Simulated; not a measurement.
```
NiO2 monolayer (1T): the cell at rest
1.0
     2.78351    0.00000    0.00000
    -1.39175    2.41059    0.00000
     0.00000    0.00000   28.30800
Ni O
1 2
Direct
  0.00000 0.00000 0.35326
  0.33333 0.66667 0.38623
  0.66667 0.33333 0.32029
# method: DFT PBEsol, scalar-relativistic, plane waves, PAW; PAW set soft_1
# program: unnamed code
# settings of one run: cutoff 420 eV, 12×12×1 k-mesh, fixed occupations, PAW set soft 1
# cost: 4 runs, 11 s in all on 8 threads of Arm Neoverse V2, shared host (the runs of this entry)
# notes: This run has no spin polarisation, although Ni can carry a moment. Values taken over the cell’s volume include its vacuum. The PAW files were made for PBE and serve the other functionals too. The starting cell was built on a prototype and not taken from a measurement.
# space group after relaxation (within 0.01 Å): P-3m1
# lattice constant a: 2.784 Å
# lattice constant b: 2.784 Å
# area per atom: 2.24 Å²
# gap on the k-mesh: 1.30 eV
```

[Logs are printed without paths, hosts, clocks, repeated set-up lines and the standing remarks that a program may print on its own settings, such as how far it seeks lower states.]

[Hosts, paths, dates, database ids (printed as entryN), source tags and the programs' standing remarks are cut or masked in the printed files.]
